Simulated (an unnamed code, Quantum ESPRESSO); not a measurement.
# STM maps of 1T-SbTeI, 1 layer, part 3 of 5

Wanted: constant-height and constant-current maps of 1T-SbTeI, 1 layer.

Quantum ESPRESSO 7.5; plane-wave DFT, PBE, GBRV ultrasoft pseudopotentials; geometry and cross-check by the unnamed code with PAW datasets.

So far. Step 2 (Geometry from the unnamed code): The relaxation lowers the energy by 190 meV an atom. Step 4 (Electrostatic potential): The vacuum slopes by 38 meV/Å, alike on both sides: the field of the images of an uncorrected polar slab, so these levels are no clean work functions.

**6. Image for the window -1 to 0 eV**

Level of this step: Tersoff-Hamann image from the integrated local DOS; plane-wave DFT, PBE, GBRV ultrasoft pseudopotentials (Quantum ESPRESSO).

plot_num = 10 sums |ψ|² between emin and emax. In the Tersoff-Hamann picture the current is taken as proportional to this sum, best at low bias; filled states show at negative sample bias.

File ildos0.in:

```
&inputpp
  prefix = 'nscf'
  outdir = './out'
  filplot = 'ildos0.dat'
  plot_num = 10
  emin = -1.8504
  emax = -0.8504
/
```

On the command line:

```console
> OMP_NUM_THREADS=1 mpirun -n 2 pp.x -in ildos0.in > ildos0.out
```

Log:

```text
[banner, memory and clock lines left out]
Program POST-PROC v.7.5 starts

          URL

     ./out/nscf.save/

     IMPORTANT: XC functional enforced from input :
     Exchange-correlation= PBE
                           (   1   4   3   4   0   0   0)
     Any further DFT definition will be discarded
     Please, verify this is what you really want

     Check: negative core charge=   -0.000001

     negative rho (up, down):  1.804E-04 0.000E+00

     Calling punch_plot, plot_num =  10
     Writing data to file  ildos0.dat
     Message from routine chdens:
     namelist plot not found or invalid, exiting
```

Read from the output:

- corrugation, -1 to 0 eV, current set at 3.5 Å: 0.5676 Å
- decay constant κ of the states from -1 to 0 eV (the density falls as exp(−2κz)): 1.177 Å⁻¹

Window -1 to 0 eV. The planar mean of the window's density by height over the top atom:

| height over the top atom (Å) | planar mean of the window's density (e/Å³) |
| --- | --- |
| 1.50 | 0.00248 |
| 1.70 | 0.00158 |
| 1.90 | 9.9e-4 |
| 2.10 | 6.2e-4 |
| 2.30 | 3.8e-4 |
| 2.50 | 2.4e-4 |
| 2.70 | 1.5e-4 |
| 2.90 | 9.3e-5 |
| 3.10 | 5.8e-5 |
| 3.30 | 3.6e-5 |
| 3.50 | 2.3e-5 |
| 3.70 | 1.4e-5 |
| 3.90 | 8.8e-6 |
| 4.10 | 5.5e-6 |
| 4.30 | 3.4e-6 |
| 4.50 | 2.2e-6 |
| 4.70 | 1.3e-6 |
| 4.90 | 8.5e-7 |

Density over a1 and a2. Window -1 to 0 eV about the Fermi level; constant height, 2.5 Å over the top atom.

Values in units of 1e-4 e/Å³, 12 rows by 16 columns, each cell a mean:
```
0.8 1.0 1.3 1.8 2.4 3.0 3.5 3.7 3.6 3.3 2.7 2.1 1.5 1.1 0.8 0.7
1.1 1.5 2.2 2.9 3.8 4.5 5.0 5.0 4.6 4.0 3.1 2.3 1.6 1.1 0.9 0.9
1.6 2.3 3.3 4.3 5.4 6.1 6.3 6.0 5.2 4.2 3.1 2.2 1.5 1.1 1.0 1.1
2.2 3.2 4.4 5.5 6.5 7.0 6.8 6.1 5.0 3.8 2.7 1.8 1.3 1.0 1.1 1.5
2.8 3.9 5.1 6.1 6.8 6.8 6.3 5.3 4.1 3.0 2.1 1.4 1.1 1.1 1.3 1.9
3.1 4.1 5.1 5.8 6.0 5.7 5.0 4.0 3.0 2.1 1.5 1.1 1.0 1.1 1.5 2.2
3.0 3.7 4.3 4.6 4.5 4.1 3.4 2.7 1.9 1.4 1.0 0.9 0.9 1.2 1.6 2.2
2.5 2.9 3.2 3.2 3.0 2.6 2.1 1.6 1.2 1.0 0.8 0.8 0.9 1.1 1.5 2.0
1.9 2.0 2.1 2.0 1.8 1.6 1.3 1.1 0.9 0.8 0.8 0.8 0.9 1.1 1.3 1.6
1.3 1.3 1.3 1.2 1.2 1.1 1.0 1.0 1.0 1.0 1.0 1.0 1.0 1.0 1.1 1.2
0.9 0.9 0.9 0.9 1.0 1.2 1.3 1.5 1.6 1.6 1.5 1.3 1.2 1.0 0.9 0.9
0.7 0.8 0.9 1.1 1.4 1.8 2.1 2.4 2.4 2.3 2.1 1.7 1.4 1.1 0.9 0.7
```
Columns: a1 from 0 to 0.975; rows upwards: a2 from 0 to 0.975.

Density over a1 and a2. Window -1 to 0 eV about the Fermi level; constant height, 3.5 Å over the top atom.

Values in units of 1e-5 e/Å³, 12 rows by 16 columns, each cell a mean:
```
1.3 1.5 1.7 2.0 2.3 2.6 2.9 3.0 2.9 2.8 2.5 2.2 1.8 1.6 1.4 1.3
1.5 1.8 2.2 2.6 3.0 3.4 3.6 3.6 3.4 3.1 2.7 2.3 1.8 1.6 1.4 1.4
1.9 2.3 2.8 3.3 3.7 4.0 4.1 4.0 3.7 3.2 2.7 2.2 1.8 1.6 1.5 1.6
2.2 2.7 3.3 3.8 4.2 4.4 4.4 4.1 3.6 3.0 2.5 2.0 1.7 1.6 1.6 1.8
2.6 3.1 3.6 4.1 4.3 4.4 4.1 3.7 3.2 2.7 2.2 1.8 1.6 1.6 1.8 2.1
2.7 3.2 3.6 3.9 4.0 3.9 3.6 3.1 2.6 2.2 1.8 1.6 1.5 1.6 1.9 2.2
2.7 3.0 3.3 3.4 3.4 3.2 2.8 2.5 2.1 1.8 1.6 1.5 1.5 1.7 1.9 2.3
2.4 2.6 2.7 2.7 2.6 2.5 2.2 1.9 1.7 1.5 1.4 1.4 1.5 1.6 1.9 2.1
2.0 2.1 2.2 2.1 2.0 1.9 1.7 1.6 1.5 1.4 1.4 1.5 1.5 1.6 1.8 1.9
1.7 1.7 1.7 1.7 1.6 1.6 1.6 1.6 1.6 1.6 1.6 1.6 1.6 1.6 1.6 1.6
1.4 1.4 1.4 1.5 1.6 1.7 1.8 1.8 1.9 1.9 1.8 1.8 1.7 1.6 1.5 1.4
1.3 1.3 1.4 1.6 1.8 2.0 2.2 2.3 2.4 2.3 2.2 2.0 1.8 1.6 1.4 1.3
```
Columns: a1 from 0 to 0.975; rows upwards: a2 from 0 to 0.975.

Tip height over the top atom over a1 and a2. Window -1 to 0 eV about the Fermi level; constant current, set by the mean density at 3.5 Å.

Values in Å, 12 rows by 16 columns, each cell a mean:
```
3.22 3.28 3.36 3.44 3.51 3.56 3.60 3.61 3.61 3.58 3.54 3.48 3.40 3.32 3.24 3.20
3.31 3.39 3.48 3.55 3.62 3.66 3.68 3.68 3.66 3.63 3.57 3.50 3.41 3.32 3.26 3.25
3.41 3.49 3.58 3.64 3.69 3.72 3.73 3.72 3.68 3.64 3.57 3.49 3.39 3.32 3.29 3.32
3.49 3.57 3.65 3.70 3.73 3.75 3.74 3.72 3.68 3.62 3.54 3.45 3.37 3.32 3.34 3.40
3.55 3.62 3.68 3.72 3.74 3.74 3.73 3.69 3.63 3.57 3.48 3.40 3.33 3.33 3.38 3.46
3.57 3.63 3.68 3.71 3.72 3.71 3.68 3.63 3.56 3.49 3.40 3.33 3.31 3.34 3.41 3.49
3.57 3.61 3.65 3.66 3.65 3.63 3.59 3.54 3.46 3.39 3.32 3.28 3.29 3.35 3.42 3.50
3.52 3.56 3.58 3.58 3.56 3.53 3.48 3.43 3.36 3.30 3.26 3.26 3.29 3.34 3.41 3.47
3.45 3.47 3.48 3.47 3.45 3.42 3.37 3.33 3.30 3.27 3.26 3.27 3.30 3.33 3.38 3.42
3.35 3.36 3.36 3.35 3.34 3.33 3.33 3.32 3.32 3.32 3.32 3.32 3.32 3.32 3.33 3.34
3.25 3.25 3.27 3.29 3.32 3.35 3.38 3.40 3.41 3.42 3.40 3.38 3.35 3.32 3.29 3.26
3.19 3.21 3.27 3.33 3.39 3.44 3.49 3.51 3.52 3.51 3.48 3.44 3.38 3.32 3.25 3.21
```
Columns: a1 from 0 to 0.975; rows upwards: a2 from 0 to 0.975.

Density of the states in the window in the ca plane at fractional y = 0.000, with atoms of Sb within 0.2 Å of it.

Ten steps, logarithmic in the rise over the least value, from '0' (0.00 × 1e-2 Å⁻³) to '9' (6.79 × 1e-2 Å⁻³), each cell a mean:
```
00000000000011135877723112111000000000000000
00000000000112224677543233221100000000000000
00000000001233432456533444432110000000000000
00000000012345554223234565543210000000000000
00000000012356665422345666654210000000000000
00000000012356665432345666654211000000000000
00000000012345654322235666543210000000000000
00000000001234443344433455443210000000000000
00000000001123223577642333322100000000000000
00000000000011125776543122211000000000000000
00000000000001136879923111110000000000000000
```
Columns run along c (16.0 Å, from fractional 0.13 to 0.97 of the cell), rows up along a (4.3 Å). Atoms in or near the plane, at fractional coordinates: Sb at (0.51, 0.00).

Shared out to the nearest atoms, the density of the states in the window (by size) has 45 % on Te; its largest share on one atom is 45 % (Te3), and it takes 2 of the 3 atoms to pass 80 %.

**7. Image for the window 0 to 1 eV**

File ildos1.in:

```
&inputpp
  prefix = 'nscf'
  outdir = './out'
  filplot = 'ildos1.dat'
  plot_num = 10
  emin = -0.8504
  emax = 0.1496
/
```

On the command line:

```console
> OMP_NUM_THREADS=1 mpirun -n 2 pp.x -in ildos1.in > ildos1.out
```

This step gave:

```
corrugation, 0 to 1 eV, current set at 2.5 Å                                   : 0.1287 Å
corrugation, 0 to 1 eV, current set at 3.5 Å                                   : 0.06354 Å
decay constant κ of the states from 0 to 1 eV (the density falls as exp(−2κz)) : 0.8656 Å⁻¹
```

Window 0 to 1 eV. Table of planar mean of the window's density by height over the top atom:

| height over the top atom (Å) | planar mean of the window's density (e/Å³) |
| --- | --- |
| 1.50 | 2.7e-4 |
| 1.70 | 2.1e-4 |
| 1.90 | 1.6e-4 |
| 2.10 | 1.2e-4 |
| 2.30 | 9.2e-5 |
| 2.50 | 6.8e-5 |
| 2.70 | 5.0e-5 |
| 2.90 | 3.6e-5 |
| 3.10 | 2.5e-5 |
| 3.30 | 1.8e-5 |
| 3.50 | 1.3e-5 |
| 3.70 | 8.8e-6 |
| 3.90 | 6.1e-6 |
| 4.10 | 4.2e-6 |
| 4.30 | 2.9e-6 |
| 4.50 | 2.0e-6 |
| 4.70 | 1.4e-6 |
| 4.90 | 9.5e-7 |

Density over a1 and a2. Window 0 to 1 eV about the Fermi level; constant height, 2.5 Å over the top atom.

Ten even steps from '_' (6.19 × 1e-5 e/Å³) to '@' (7.52 × 1e-5 e/Å³), each cell a mean:
```
::::--------====++++++****************++++======------::::::
::------====++++******############******++++====------::::::
------====++++****####%%%%%%%%%%####****++++====------::::::
----==++++****####%%%%%%@@%%%%%%%%####**++++====------::::--
--==++++****##%%%%@@@@@@@@@@@@%%%%####**++++====----::::----
====++**####%%%%@@@@@@@@@@@@@@%%%%##****++====----::::::----
==++**####%%%%@@@@@@@@@@@@@@@@%%%%##**++++==----::::::::--==
++****##%%%%@@@@@@@@@@@@@@@@%%%%##****++==----::::::::----==
++**####%%%%@@@@@@@@@@@@@@%%%%##****++==----::::..::::----==
++**##%%%%%%@@@@@@@@@@@@%%%%##****++==--::::......::::--====
++**####%%%%%%@@@@%%%%%%####**++++==--::::........::::--==++
++**######%%%%%%%%%%####****++====--::....______....::--==++
++****##############****++++==--::::..__________....::--====
++++****************++++====--::....____________....::--====
==++++++++++++++++++====----::....______________..::::----==
====++++++++++======----::::....______________....::::----==
================----::::::......____________......::::------
------------------::::::........................::::::::----
--------------::::::::::::::::::::::::::::::::::::::::::::--
::::::::::::::::::::::----------------------::::::::::::::::
::::::::::::------------================------------::::::::
::::::::--------========++++++++++++++========--------::::::
```
Columns: a1 from 0 to 0.975; rows upwards: a2 from 0 to 0.975.

Tip height over the top atom over a1 and a2. Window 0 to 1 eV about the Fermi level; constant current, set by the mean density at 2.5 Å.

Values in Å, 12 rows by 16 columns, each cell a mean:
```
2.48 2.48 2.49 2.50 2.51 2.52 2.53 2.53 2.53 2.52 2.51 2.50 2.49 2.49 2.48 2.48
2.48 2.49 2.51 2.52 2.53 2.54 2.54 2.55 2.54 2.53 2.52 2.51 2.50 2.49 2.48 2.48
2.49 2.51 2.52 2.54 2.55 2.55 2.56 2.55 2.55 2.54 2.52 2.51 2.49 2.48 2.48 2.48
2.50 2.52 2.54 2.55 2.56 2.56 2.56 2.56 2.54 2.53 2.51 2.50 2.48 2.47 2.48 2.49
2.51 2.53 2.55 2.56 2.56 2.56 2.56 2.55 2.53 2.52 2.50 2.48 2.47 2.47 2.48 2.49
2.52 2.53 2.55 2.55 2.55 2.55 2.54 2.53 2.52 2.50 2.48 2.46 2.46 2.46 2.48 2.50
2.52 2.53 2.54 2.54 2.54 2.53 2.52 2.51 2.49 2.47 2.45 2.44 2.45 2.46 2.48 2.50
2.51 2.52 2.52 2.52 2.52 2.51 2.50 2.48 2.47 2.45 2.44 2.44 2.45 2.46 2.48 2.50
2.50 2.50 2.51 2.50 2.50 2.49 2.48 2.46 2.45 2.44 2.44 2.44 2.45 2.46 2.48 2.49
2.49 2.49 2.49 2.49 2.48 2.47 2.47 2.46 2.46 2.46 2.46 2.46 2.46 2.47 2.48 2.48
2.48 2.48 2.48 2.48 2.48 2.48 2.48 2.48 2.48 2.48 2.48 2.48 2.48 2.47 2.48 2.48
2.48 2.48 2.48 2.48 2.49 2.49 2.50 2.50 2.51 2.50 2.50 2.49 2.49 2.48 2.48 2.48
```
Columns: a1 from 0 to 0.975; rows upwards: a2 from 0 to 0.975.

Density over a1 and a2. Window 0 to 1 eV about the Fermi level; constant height, 3.5 Å over the top atom.

Values in units of 1e-5 e/Å³, 12 rows by 16 columns, each cell a mean:
```
1.2 1.2 1.2 1.3 1.3 1.3 1.3 1.3 1.3 1.3 1.3 1.3 1.2 1.2 1.2 1.2
1.2 1.2 1.3 1.3 1.3 1.3 1.3 1.3 1.3 1.3 1.3 1.3 1.3 1.2 1.2 1.2
1.3 1.3 1.3 1.3 1.3 1.3 1.3 1.3 1.3 1.3 1.3 1.3 1.2 1.2 1.2 1.2
1.3 1.3 1.3 1.3 1.3 1.4 1.4 1.3 1.3 1.3 1.3 1.3 1.2 1.2 1.2 1.2
1.3 1.3 1.3 1.3 1.4 1.4 1.3 1.3 1.3 1.3 1.3 1.2 1.2 1.2 1.2 1.3
1.3 1.3 1.3 1.3 1.3 1.3 1.3 1.3 1.3 1.3 1.2 1.2 1.2 1.2 1.2 1.3
1.3 1.3 1.3 1.3 1.3 1.3 1.3 1.3 1.3 1.2 1.2 1.2 1.2 1.2 1.2 1.3
1.3 1.3 1.3 1.3 1.3 1.3 1.3 1.2 1.2 1.2 1.2 1.2 1.2 1.2 1.2 1.3
1.3 1.3 1.3 1.3 1.3 1.2 1.2 1.2 1.2 1.2 1.2 1.2 1.2 1.2 1.2 1.2
1.2 1.2 1.2 1.2 1.2 1.2 1.2 1.2 1.2 1.2 1.2 1.2 1.2 1.2 1.2 1.2
1.2 1.2 1.2 1.2 1.2 1.2 1.2 1.2 1.2 1.2 1.2 1.2 1.2 1.2 1.2 1.2
1.2 1.2 1.2 1.2 1.2 1.3 1.3 1.3 1.3 1.3 1.3 1.3 1.2 1.2 1.2 1.2
```
Columns: a1 from 0 to 0.975; rows upwards: a2 from 0 to 0.975.

Tip height over the top atom over a1 and a2. Window 0 to 1 eV about the Fermi level; constant current, set by the mean density at 3.5 Å.

Ten even steps from '_' (3.477 Å) to '@' (3.540 Å), each cell a mean:
```
________..::::----====++++++++++++++======----::::..________
____....::----==++++++************++++++==----::....________
__..::::--====++++****##########****++++====--::....________
..::::--====++****####%%%%%%%%####**++++====--::::....____..
::::--==++++**##%%%%%%%%%%%%%%%%##**++++==----::............
----==++****##%%%%%%@@@@@@%%%%%%##**++++==--::::..........::
--==++****##%%%%@@@@@@@@@@%%%%####**++==--::::............::
--==++**####%%%%@@@@@@@@@@%%%%##**++==----::::........::::--
==++**####%%%%@@@@@@@@%%%%%%##****++==--::......__....::::--
++++**####%%%%%%%%%%%%%%####**++++==--::::....____....::--==
++++**######%%%%%%%%######**++++==--::....________....::--==
++++****############****++++==--::::....________......::--==
==++++**************++++====--::......____________....::--==
====++++++++++++++++====----::....________________....::----
--================----::::::....________________......::::--
------------------::::::......____________________....::::::
::::::::::::::::::........________________________........::
..::....::::..........________....__..__..________..........
............................................................
____________..........::..::::::::::::::::............______
____________......::::::----------------::::::........______
__________....::::::----==============----::::::....________
```
Columns: a1 from 0 to 0.975; rows upwards: a2 from 0 to 0.975.

**8. States from -0.3 to 0 eV**

File ildos2.in:

```
&inputpp
  prefix = 'nscf'
  outdir = './out'
  filplot = 'ildos2.dat'
  plot_num = 10
  emin = -1.1504
  emax = -0.8504
/
```

On the command line:

```console
> OMP_NUM_THREADS=1 mpirun -n 2 pp.x -in ildos2.in > ildos2.out
```

Window -0.3 to 0 eV. The planar mean of the window's density stays at 0 e/Å³ for height over the top atom from 1.5 to 4.9 Å.

The density is 0 e/Å³ all over the map of a1 and a2.

(Part 3 of 5 ends here.)

[Logs are printed without paths, hosts, clocks, repeated set-up lines and the standing remarks that a program may print on its own settings, such as how far it seeks lower states.]

[Hosts, paths, dates, database ids (printed as entryN), source tags and the programs' standing remarks are cut or masked in the printed files.]

[Maps of the electrostatic potential energy from the unnamed code leave out the sawtooth potential of an applied field or a dipole correction, so their vacuum need not be flat; planar profiles and work functions include it.]
